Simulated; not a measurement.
## Phonons of TaGeB in the AlB2 type

Question: is the lattice of TaGeB in the AlB2 type stable, and if so, what are its coupling constant and resistivity?

Calculated with an electronic-structure code; DFT PBEsol, scalar-relativistic, plane waves, PAW; PAW set soft_1.

The structure was built from a prototype and need not be the compound's stable phase.

## (1) Set-up

It takes space group P-6m2 (No. 187, hexagonal). The conventional cell has a = 3.744 Å, b = 3.744 Å, c = 3.931 Å, α = 90.00°, β = 90.00°, γ = 120.00°. Nearest to Ta lie 6 Ge at 2.92 Å and 6 B at 2.92 Å. Nearest to B lie 3 Ge at 2.16 Å and 6 Ta at 2.92 Å. Nearest to Ge lie 3 B at 2.16 Å and 6 Ta at 2.92 Å. Farther neighbours are not listed.

## (2) Rough relaxation

Large forces or a large pressure at the start call for a first relaxation with loose thresholds.

File input.yaml:

```yaml
crystal:
  lattice:
    - [3.74425, 0.0, 0.0]
    - [-1.87212, 3.24261, 0.0]
    - [0.0, 0.0, 3.93146]
  atoms:
    - { symbol: Ta, position: [0.0, 0.0, 0.0] }
    - { symbol: B, position: [0.33333333, 0.66666667, 0.5] }
    - { symbol: Ge, position: [0.66666667, 0.33333333, 0.5] }
kpoints:
  mp_grid: { grid: [6, 6, 6] }
hamiltonian:
  xc: pbesol
  pseudopotentials: { kind: paw, paw: { folder: soft_1 }, xc_functional: pbe }
scf:
  occupations: { method: gaussian, width: 0.1 }
output:
  forces: true
  stress: true
  eigenvalues: true
relax:
  adjacent_minimum: "off"
  f_tol: 0.05
  max_steps: 80
  cell: { stress_tol: 0.5 }
```

On the command line:

```
$ dft run input.yaml --threads 4 --pin off --max-ram 12288MiB --backend cpu --events-out ev --progress --plain --runs-dir out
```

Numbers of over 12 decimals in the logs are rounded to 6 here.

The log of the run:

```text
The last accepted step is kept in <dir> (removed where the run ends without a failure and the disk answers)
Engine: dft, aarch64-unknown-linux-gnu
Pseudopotentials: kind: paw
Pseudopotential: Ta, paw, valence charge 13, recommended cutoff 420 eV (normal), soft_1/Ta.paw
Pseudopotential: B, paw, valence charge 3, recommended cutoff 420 eV (normal), soft_1/B.paw
Pseudopotential: Ge, paw, valence charge 14, recommended cutoff 420 eV (normal), soft_1/Ge.paw
Functional definition: PBEsol
  exchange = pbesol_x
  correlation = pbesol_c
Crystal: 3 atoms, lattice volume = 47.732 Å³
Basis set: ecut = 420 eV, 925 PW (Γ), exchange–correlation on 54×54×54 points (8 copies of the dense FFT grid, shifted against one another)
Bands: 19, of which v1, the nominal top of the filled ones, is band 15 counted from 1 (14 counted from 0)
Symmetry: 12 space group operations
Space group: P-6m2 (ITA 187), of the structure as read, at distance tolerance 3.6e-5 Å
k-points: 28 of 216 (time reversal used)
Non-local potential: Ta, projectors of the file, l = 0: 3, l = 1: 2, l = 2: 2, l = 3: 1
Non-local potential: B, projectors of the file, l = 0: 2, l = 1: 2, l = 2: 1
Non-local potential: Ge, projectors of the file, l = 0: 2, l = 1: 2, l = 2: 3, l = 3: 1
PAW form: soft (Blöchl's): semilocal exchange-correlation on the pseudo side does not see the compensation charge
PAW frozen core: Ta, regenerated for the run's functional, and the local potential with it (the file was generated under x = pbe(κ = 0.804, μ = 0.219515), c = pbe(β = 0.066725))
PAW frozen core: B, regenerated for the run's functional, and the local potential with it (the file was generated under x = pbe(κ = 0.804, μ = 0.219515), c = pbe(β = 0.066725))
PAW frozen core: Ge, regenerated for the run's functional, and the local potential with it (the file was generated under x = pbe(κ = 0.804, μ = 0.219515), c = pbe(β = 0.066725))
PAW one-centre angular grid: Ta, 590 points (default); XC on 64 Gauss nodes
PAW one-centre angular grid: B, 110 points (default); XC on 64 Gauss nodes
PAW one-centre angular grid: Ge, 590 points (default); XC on 64 Gauss nodes
Initial density: superposition of atomic densities (chi_scale 0.1, normalization cell, long waves kept (reshape's long-wave potential 0.00 eV rms))
Initial wavefunctions: pseudopotential atomic-orbital guess
Functional: x = pbesol(κ = 0.804, μ = 0.123457), c = pbesol(β = 0.046)
SCF iter   1: F=—  HF=-14211.447601 eV  |F-HF|=—  |Δ(HF+E_count)|=         —  Δρ=4.16e-2  dr2=1.26e0  ethr=3.10e-3  ⟨swp⟩=5.0  Hψ=2117  notcnv=0
preconditioner: auto → Kerker (q_TF=auto, 2.525 Å⁻¹)  [metal: Δε(μ)=0.023 eV  Ē_g=14.631 eV  σ=0.100 eV  W_gap=0.13  n_scr=20 (ndim 8)  ℏωp=25.2 eV  f_vac=0.000  D(μ)=1.99/eV (n_scr^D=20)]
SCF iter   2: F=—  HF=-14211.187037 eV  |F-HF|=—  |Δ(HF+E_count)|=   2.61e-1  Δρ=2.14e-2  dr2=2.19e-1  ethr=3.10e-3  ⟨swp⟩=3.0  Hψ=1150  notcnv=0  defer=2
SCF iter   3: F=—  HF=-14211.144642 eV  |F-HF|=—  |Δ(HF+E_count)|=   4.24e-2  Δρ=8.00e-3  dr2=2.89e-2  ethr=7.31e-4  ⟨swp⟩=2.4  Hψ=860  notcnv=0  defer=2
SCF iter   4: F=—  HF=-14211.138938 eV  |F-HF|=—  |Δ(HF+E_count)|=   5.70e-3  Δρ=1.97e-3  dr2=1.55e-3  ethr=9.62e-5  ⟨swp⟩=2.0  Hψ=946  notcnv=0  defer=2
SCF iter   5: F=—  HF=-14211.138406 eV  |F-HF|=—  |Δ(HF+E_count)|=   5.32e-4  Δρ=5.64e-4  dr2=1.30e-4  ethr=5.17e-6  ⟨swp⟩=2.0  Hψ=836  notcnv=0  defer=2
SCF iter   6: F=—  HF=-14211.138384 eV  |F-HF|=—  |Δ(HF+E_count)|=   2.21e-5  Δρ=1.05e-4  dr2=4.57e-6  ethr=4.32e-7  ⟨swp⟩=2.6  Hψ=852  notcnv=0  defer=2
SCF iter   7: F=—  HF=-14211.138385 eV  |F-HF|=—  |Δ(HF+E_count)|=   1.38e-6  Δρ=2.23e-5  dr2=2.97e-7  ethr=1.52e-8  ⟨swp⟩=2.0  Hψ=835  notcnv=0  defer=2
SCF iter   8: F=-14211.138385 eV  HF=-14211.138385 eV  |F-HF|=5.53e-9  |Δ(HF+E_count)|=   8.04e-8  Δρ=3.67e-6  dr2=1.11e-8  ethr=3.33e-10  ⟨swp⟩=4.4  Hψ=1738  notcnv=0
the search or the solves at the SCF's close seem to have found levels that the self-consistency loop had missed (the run counts 1). By its estimate they hold under 1e-12 electrons; where the run keeps them, the occupations were computed again with them
SCF 1 converged in 8 iterations: F = -14211.138385 eV  dr2 = 1.11e-8
  greatest PAW one-centre occupation: 0.999 electrons in one spin orbital (limit 2), on the Ta atom at site 0 (counted from 0), in its partial waves of l = 0
relax step   1: F+E_penalty+E_count = -14211.13838517 eV  Δ(F+E_penalty+E_count) = +0.000e0 eV  max|allowed force component| = 7.247e-17 eV/Å  Δτ_max = 0.0000 Å  P = -26.537 GPa  Ω = 47.732 Å³  (8 SCF iters, dr2 threshold 1.00e-7 eV, accepted)
Crystal: 3 atoms, lattice volume = 42.500 Å³
Basis set: ecut = 420 eV, 829 PW (Γ), exchange–correlation on 54×54×54 points (8 copies of the dense FFT grid, shifted against one another)
Initial density: handed on by an earlier stage of this run
Initial wavefunctions: those handed on with the density
iter 1 solved again at ethr=1.31e-4 eV; its pass at ethr=3.10e-3 eV (dr2=3.93e-2 eV) is discarded
SCF iter   1: F=—  HF=-14211.882718 eV  |F-HF|=—  |Δ(HF+E_count)|=         —  Δρ=7.66e-3  dr2=4.01e-2  ethr=1.31e-4  ⟨swp⟩=1.0  Hψ=2997  notcnv=0
preconditioner: auto → none  [metal: Δε(μ)=0.023 eV  Ē_g=16.139 eV  σ=0.100 eV  W_gap=0.13  n_scr=8 (ndim 8)  ℏωp=26.7 eV  f_vac=0.000  D(μ)=2.51/eV (n_scr^D=20)]
SCF iter   2: F=—  HF=-14211.871409 eV  |F-HF|=—  |Δ(HF+E_count)|=   1.13e-2  Δρ=1.74e-3  dr2=7.64e-4  ethr=1.31e-4  ⟨swp⟩=2.0  Hψ=795  notcnv=0
SCF iter   3: F=—  HF=-14211.871387 eV  |F-HF|=—  |Δ(HF+E_count)|=   2.16e-5  Δρ=6.71e-4  dr2=8.76e-5  ethr=2.55e-6  ⟨swp⟩=2.1  Hψ=801  notcnv=0
SCF iter   4: F=—  HF=-14211.871449 eV  |F-HF|=—  |Δ(HF+E_count)|=   6.20e-5  Δρ=2.28e-4  dr2=9.19e-6  ethr=2.92e-7  ⟨swp⟩=2.0  Hψ=837  notcnv=0
SCF iter   5: F=—  HF=-14211.871456 eV  |F-HF|=—  |Δ(HF+E_count)|=   6.68e-6  Δρ=3.70e-5  dr2=4.59e-7  ethr=3.06e-8  ⟨swp⟩=2.0  Hψ=831  notcnv=0
SCF iter   6: F=-14211.871456 eV  HF=-14211.871456 eV  |F-HF|=6.51e-8  |Δ(HF+E_count)|=   1.26e-7  Δρ=1.20e-5  dr2=8.76e-8  ethr=1.00e-9  ⟨swp⟩=5.2  Hψ=2154  notcnv=0
SCF 2 converged in 6 iterations: F = -14211.871456 eV  dr2 = 8.76e-8
relax step   2: F+E_penalty+E_count = -14211.87145592 eV  Δ(F+E_penalty+E_count) = -7.331e-1 eV  max|allowed force component| = 4.395e-17 eV/Å  Δτ_max = 0.0000 Å  P = -16.280 GPa  Ω = 42.500 Å³  energy of the carried Pulay correction = +2.139e-3 eV  (6 SCF iters, dr2 threshold 3.00e-7 eV, accepted)
Crystal: 3 atoms, lattice volume = 38.133 Å³
Basis set: ecut = 420 eV, 761 PW (Γ), exchange–correlation on 54×54×54 points (8 copies of the dense FFT grid, shifted against one another)
[...]
[... from here on, the SCF cycles and remarks between the steps are left out ...]
relax step   4: F+E_penalty+E_count = -14212.12733535 eV  Δ(F+E_penalty+E_count) = -5.601e-3 eV  max|allowed force component| = 1.426e-16 eV/Å  Δτ_max = 0.0000 Å  P = +0.239 GPa  Ω = 38.179 Å³  energy of the carried Pulay correction = +4.061e-3 eV  (6 SCF iters, dr2 threshold 3.00e-7 eV, accepted)
relax step   5: F+E_penalty+E_count = -14212.12904502 eV  Δ(F+E_penalty+E_count) = -1.710e-3 eV  max|allowed force component| = 1.958e-16 eV/Å  Δτ_max = 0.0000 Å  P = +0.129 GPa  Ω = 38.192 Å³  energy of the carried Pulay correction = +4.036e-3 eV  (6 SCF iters, dr2 threshold 3.00e-7 eV, accepted)
relax step   6: F+E_penalty+E_count = -14212.11781884 eV  Δ(F+E_penalty+E_count) = +1.123e-2 eV  max|allowed force component| = 3.142e-17 eV/Å  Δτ_max = 0.0000 Å  P = +0.521 GPa  Ω = 38.028 Å³  energy of the carried Pulay correction = +3.980e-3 eV  (6 SCF iters, dr2 threshold 3.00e-7 eV, rejected (line search))
relax step   7: F+E_penalty+E_count = -14212.13101175 eV  Δ(F+E_penalty+E_count) = -1.967e-3 eV  max|allowed force component| = 1.079e-16 eV/Å  Δτ_max = 0.0000 Å  P = -0.120 GPa  Ω = 38.220 Å³  energy of the carried Pulay correction = +4.002e-3 eV  (7 SCF iters, accepted)
relax step   8: F+E_penalty+E_count = -14212.13472594 eV  Δ(F+E_penalty+E_count) = -3.714e-3 eV  max|allowed force component| = 2.544e-17 eV/Å  Δτ_max = 0.0000 Å  P = +0.146 GPa  Ω = 38.137 Å³  energy of the carried Pulay correction = +3.974e-3 eV  (6 SCF iters, dr2 threshold 3.00e-7 eV, accepted)
relax step   9: F+E_penalty+E_count = -14212.13541552 eV  Δ(F+E_penalty+E_count) = -6.896e-4 eV  max|allowed force component| = 5.069e-17 eV/Å  Δτ_max = 0.0000 Å  P = -0.073 GPa  Ω = 38.177 Å³  energy of the carried Pulay correction = +3.981e-3 eV  (6 SCF iters, dr2 threshold 3.00e-7 eV, accepted)
relax step  10: F+E_penalty+E_count = -14212.13305148 eV  Δ(F+E_penalty+E_count) = +2.364e-3 eV  max|allowed force component| = 5.069e-17 eV/Å  Δτ_max = 0.0000 Å  P = -0.117 GPa  Ω = 38.177 Å³  stress off target by 5.07e-1 GPa  SCF on the basis re-selected at this cell (its energy is not comparable with the rows above)  (6 SCF iters)
relax step  11: F+E_penalty+E_count = -14212.13335914 eV  Δ(F+E_penalty+E_count) = -3.077e-4 eV  max|allowed force component| = 6.457e-17 eV/Å  Δτ_max = 0.0000 Å  P = +0.023 GPa  Ω = 38.148 Å³  energy of the carried Pulay correction = +6.194e-6 eV  (6 SCF iters, dr2 threshold 3.00e-7 eV, accepted)
iter 1 solved again at ethr=1.30e-8 eV; its pass at ethr=3.10e-3 eV (dr2=3.90e-6 eV) is discarded
SCF iter   1: F=—  HF=-14212.133390 eV  |F-HF|=—  |Δ(HF+E_count)|=         —  Δρ=2.12e-5  dr2=4.70e-9  ethr=1.30e-8  ⟨swp⟩=3.6  Hψ=3938  notcnv=0
preconditioner: auto → none  [metal: Δε(μ)=0.079 eV  Ē_g=16.894 eV  σ=0.100 eV  W_gap=0.38  n_scr=8 (ndim 8)  ℏωp=28.2 eV  f_vac=0.000  D(μ)=2.48/eV (n_scr^D=20)]
SCF iter   2: F=—  HF=-14212.133388 eV  |F-HF|=—  |Δ(HF+E_count)|=   2.05e-6  Δρ=1.06e-5  dr2=1.16e-9  ethr=1.57e-11  ⟨swp⟩=2.5  Hψ=874  notcnv=0
iter 3 did not close the SCF: its close was put off for the readings that it lacked (scf_convergence_deferred on its scf_iter line)
SCF iter   3: F=-14212.133388 eV  HF=-14212.133388 eV  |F-HF|=6.55e-11  |Δ(HF+E_count)|=   2.74e-9  Δρ=5.49e-7  dr2=9.24e-11  ethr=3.86e-12  ⟨swp⟩=1.3  Hψ=542  notcnv=0
iter 4 did not close the SCF: its close was put off for the readings that it lacked (scf_convergence_deferred on its scf_iter line)
SCF iter   4: F=-14212.133388 eV  HF=-14212.133388 eV  |F-HF|=9.09e-12  |Δ(HF+E_count)|=  9.09e-12  Δρ=8.77e-8  dr2=1.67e-12  ethr=1.00e-12  ⟨swp⟩=2.0  Hψ=613  notcnv=0
iter 5 did not close the SCF: its close was put off for the readings that it lacked (scf_convergence_deferred on its scf_iter line)
SCF iter   5: F=-14212.133388 eV  HF=-14212.133388 eV  |F-HF|=5.46e-12  |Δ(HF+E_count)|=  5.46e-12  Δρ=4.38e-8  dr2=5.18e-13  ethr=1.00e-12  ⟨swp⟩=1.0  Hψ=532  notcnv=0
iter 6 did not close the SCF: its close was put off for the readings that it lacked (scf_convergence_deferred on its scf_iter line)
SCF iter   6: F=-14212.133388 eV  HF=-14212.133388 eV  |F-HF|=1.82e-12  |Δ(HF+E_count)|=  3.64e-12  Δρ=1.87e-8  dr2=5.64e-14  ethr=1.00e-12  ⟨swp⟩=1.0  Hψ=532  notcnv=0
SCF iter   7: F=-14212.133388 eV  HF=-14212.133388 eV  |F-HF|=5.46e-12  |Δ(HF+E_count)|=  1.82e-12  Δρ=3.12e-9  dr2=4.09e-15  ethr=1.00e-12  ⟨swp⟩=1.0  Hψ=1181  notcnv=0
SCF 12 converged in 7 iterations: F = -14212.133388 eV  dr2 = 4.09e-15
relax step  12: F+E_penalty+E_count = -14212.13338822 eV  Δ(F+E_penalty+E_count) = -2.907e-5 eV  max|allowed force component| = 6.881e-17 eV/Å  Δτ_max = 0.0000 Å  P = +0.023 GPa  Ω = 38.148 Å³  stress off target by 5.91e-2 GPa  SCF on the basis re-selected at this cell (its energy is not comparable with the rows above)  (7 SCF iters)
basis re-selected at this cell: Δ(F+E_penalty+E_count) = -2.907e-5 eV, ΔP = -0.000 GPa vs the last step (what re-selecting the basis moved, of the pressure what is left beyond the Pulay correction that the steps carried, after the strain that the cell walked since its last selection, with what the two solves' SCF thresholds leave and, on support functions, any second-order correction that the steps lacked; it is no m [...]
SCF converged after 7 iterations
Free energy (F): -14212.133388 eV
Harris-Foulkes:  -14212.133388 eV  (|F-HF|=5.46e-12)
Internal energy: -14212.120967 eV  (E = F + TS)
E sigma→0 (E₀):  -14212.127177 eV
Entropy (-TS):   -0.012422 eV (-4.141 meV/atom)
Fermi energy:    17.731694 eV
--- Per-component energies (eV) ---
  E_band       = -145.703948
  E_kinetic    = 539.511297
  E_local      = -2432.803281  (includes V_loc(G=0)·N_el)
  E_nonlocal   = 221.703303
  E_hartree    = 1134.949586
  E_xc         = -424.200247
  E_vxc        = -339.579621  (∫ρ·V_xc dr)
  E_paw        = -10231.725128  (= ΣΔE_a)
  E_vpaw       = -404.434934  (= ΣTr[D̂ρ^β])
  E_aug_tail   = 0.000117  (compensation charges beyond the density's cutoff)
  E_ewald      = -3020.702974
  E_core_change = 1.146361  (= ΣΔE_core)
  E_smearing   = -0.012422  (= −TS)
  E_closure    = -0.000000  (closes the sum)
  Σ components = -14212.133388   (vs F -14212.133388, Δ=0.00e0)
--- Forces (eV/Å), atoms counted from 1 ---
  atom   1  Ta    -0.00000000    -0.00000000    -0.00000000
  atom   2  B      0.00000000     0.00000000    -0.00000000
  atom   3  Ge    -0.00000000     0.00000000     0.00000000
  max |Σ_I F_I| component: 3.47e-17 eV/Å
--- Stress (GPa, compression-positive) ---
        0.059091      -0.000000      -0.000000
       -0.000000       0.059091      -0.000000
        0.000000      -0.000000      -0.050434
  P = ⅓ Tr σ = 0.0226 GPa (0.226 kbar)
--- Band table (eV; the first three rows and the last of 28) ---
  k-point 0: bands = [... 11 lower, 12.8305, 14.0726, 15.2092, 17.5264, 18.3738, 18.3738, 19.2897, 19.2897]
  k-point 1: bands = [... 11 lower, 13.1580, 13.1580, 16.2675, 16.7145, 16.7145, 17.7867, 19.7563, 19.7563]
  k-point 2: bands = [... 11 lower, 14.0984, 14.0984, 15.3957, 15.3957, 17.8718, 17.8718, 18.1067, 18.5857]
  k-point 27: bands = [... 11 lower, 11.4101, 12.4845, 13.1691, 18.0706, 19.8910, 20.2732, 20.4075, 20.6307]
--- Relaxed structure (10 steps of the walk, 9 accepted, 2 SCFs on fresh bases) ---
  F+E_penalty+E_count = -14212.13338822 eV   max|allowed force component| = 6.881e-17 eV/Å   (the final SCF, on the basis selected at the relaxed cell)
  cell:  # Å, volume = 38.1477 Å³
    - [3.611266, -2.7842252950347575e-6, -1.2219564456379451e-17]
    - [-1.805631, 3.127449, 6.1097740692960626e-18]
    - [-1.2830545635333787e-17, 0, 3.377686]
  atoms:
    - { symbol: Ta, position: [0, 0, 0] }
    - { symbol: B, position: [0.333333, 0.666667, 0.500000] }
    - { symbol: Ge, position: [0.666667, 0.333333, 0.500000] }
```

Elapsed: 10 s, on 4 threads of Arm Neoverse V1, shared host; peak memory 0.34 GiB; 35 s of CPU time.

The steps of the relaxation:

```
step  energy less that of the first step (eV)  largest force component (eV/Å)  pressure (GPa)  volume (Å³)
   1                                   0.0000                          0.0000          -26.54        47.73
   2                                  -0.7331                          0.0000          -16.28        42.50
   3                                  -0.9833                          0.0000            0.67        38.13
   4                                  -0.9889                          0.0000            0.24        38.18
   5                                  -0.9907                          0.0000            0.13        38.19
   6                                  -0.9794                          0.0000            0.52        38.03
   7                                  -0.9926                          0.0000           -0.12        38.22
   8                                  -0.9963                          0.0000            0.15        38.14
   9                                  -0.9970                          0.0000           -0.07        38.18
 10*                                  -0.9947                          0.0000           -0.12        38.18
  11                                  -0.9950                          0.0000            0.02        38.15
 12*                                  -0.9950                          0.0000            0.02        38.15
```

Relaxation steps marked * repeat the geometry before them on a plane-wave basis chosen anew for their cell, so energy and pressure can jump there. Relaxation step 6 was tried and not accepted.

Forces are held to the 12 operations that the run works with; a distortion that breaks them can't arise in this run.

```
     cell as run  before  after   change
           a (Å)   3.744  3.611   -3.6 %
           b (Å)   3.744  3.611   -3.6 %
           c (Å)   3.931  3.378  -14.1 %
volume (Å³/atom)   15.91  12.72  -20.1 %
```

Final coordinates:

```cif
data_structure
_symmetry_space_group_name_H-M 'P 1'
_symmetry_Int_Tables_number 1
_cell_length_a 3.6113
_cell_length_b 3.6113
_cell_length_c 3.3777
_cell_angle_alpha 90.000
_cell_angle_beta 90.000
_cell_angle_gamma 120.000
_cell_volume 38.15
loop_
_atom_site_label
_atom_site_type_symbol
_atom_site_fract_x
_atom_site_fract_y
_atom_site_fract_z
_atom_site_occupancy
Ta1 Ta 0.00000 0.00000 0.00000 1
B2 B 0.33333 0.66667 0.50000 1
Ge3 Ge 0.66667 0.33333 0.50000 1
```

Numbers from this step:

```yaml
pressure: 0.02258 GPa
volume_per_atom: 12.72 Å³/atom
metallic_on_mesh: yes
gap_on_the_k_mesh: 0 eV
```

The largest force is now zero by symmetry and the largest stress component 0.059 GPa.

## (3) Relaxing cell and atoms

Lattice constant and positions set the bands and the force constants, so the cell is relaxed first.

input.yaml, the sections that differ from step 2:

```yaml
crystal:
  lattice:
    - [3.611265842, -2.7842e-06, 0.0]
    - [-1.8056305098, 3.1274493511, 0.0]
    - [0.0, 0.0, 3.3776863058]
  atoms:
    - { symbol: Ta, position: [0.0, 0.0, 0.0] }
    - { symbol: B, position: [0.3333333333, 0.6666666667, 0.5] }
    - { symbol: Ge, position: [0.6666666667, 0.3333333333, 0.5] }
kpoints:
  mp_grid: { grid: [9, 9, 10] }
relax:
  adjacent_minimum: "off"
  f_tol: 0.005
  max_steps: 80
  cell: { stress_tol: 0.05 }
# hamiltonian, scf, output: as in step 2
```

The log of the run:

```text
[the first part of the log is left out]
  E_paw        = -10231.783084  (= ΣΔE_a)
  E_vpaw       = -404.540633  (= ΣTr[D̂ρ^β])
  E_aug_tail   = 0.000112  (compensation charges beyond the density's cutoff)
  E_ewald      = -3020.485903
  E_core_change = 1.146361  (= ΣΔE_core)
  E_smearing   = -0.006549  (= −TS)
  E_closure    = 0.000000  (closes the sum)
  Σ components = -14212.173853   (vs F -14212.173853, Δ=0.00e0)
[...]
--- Stress (GPa, compression-positive) ---
       -0.012887      -0.000000       0.000000
       -0.000000      -0.012887       0.000000
        0.000000       0.000000       0.018770
  P = ⅓ Tr σ = -0.0023 GPa (-0.023 kbar)
--- Band table (eV; the first three rows and the last of 72) ---
[...]
--- Relaxed structure (4 steps of the walk, 4 accepted, 1 SCFs on fresh bases) ---
[...]
cell:  # Å, volume = 38.1609 Å³
    - [3.580787, -2.760708252136616e-6, 0.0]
    - [-1.790391, 3.101054, 0.0]
    - [0.0, 0.0, 3.436614]
  atoms:
    - { symbol: Ta, position: [0, 0, 0.0] }
    - { symbol: B, position: [0.333333, 0.666667, 0.5] }
    - { symbol: Ge, position: [0.666667, 0.333333, 0.5] }
```

It took 7.8 s on 4 threads; peak memory 0.37 GiB.

Step by step:

```
step  energy less that of the first step (eV)  largest force component (eV/Å)  pressure (GPa)  volume (Å³)
   1                                   0.0000                          0.0000            0.04        38.15
   2                                  -0.0041                          0.0000           -1.84        38.52
   3                                  -0.0066                          0.0000           -0.03        38.17
   4                                  -0.0066                          0.0000            0.00        38.16
   5                                  -0.0066                          0.0000            0.00        38.16
```

The log counts 1 steps on a newly chosen plane-wave basis, not all of them marked here; energy and pressure can jump at such steps.

```
conventional cell, symmetrised  before  after  change
                         a (Å)   3.611  3.581  -0.8 %
                         b (Å)   3.611  3.581  -0.8 %
                         c (Å)   3.378  3.437  +1.7 %
              volume (Å³/atom)   12.72  12.72  +0.0 %
```

The relaxed structure:

```xyz
3
Lattice="3.5808 0.0000 0.0000 -1.7904 3.1011 0.0000 0.0000 0.0000 3.4366" Properties=species:S:1:pos:R:3 pbc="T T T"
Ta    0.0000    0.0000    0.0000
B     0.0000    2.0674    1.7183
Ge    1.7904    1.0337    1.7183
```

Numbers from this step:

| Property | Result |
| --- | --- |
| pressure | -0.002335 GPa |

The largest force is now zero by symmetry and the largest stress component 0.019 GPa.

[end of part 1 of 3]

[Logs are printed without paths, hosts, clocks, repeated set-up lines and the standing remarks that a program may print on its own settings, such as how far it seeks lower states.]

[Hosts, paths, dates, database ids (printed as entryN), source tags and the programs' standing remarks are cut or masked in the printed files.]
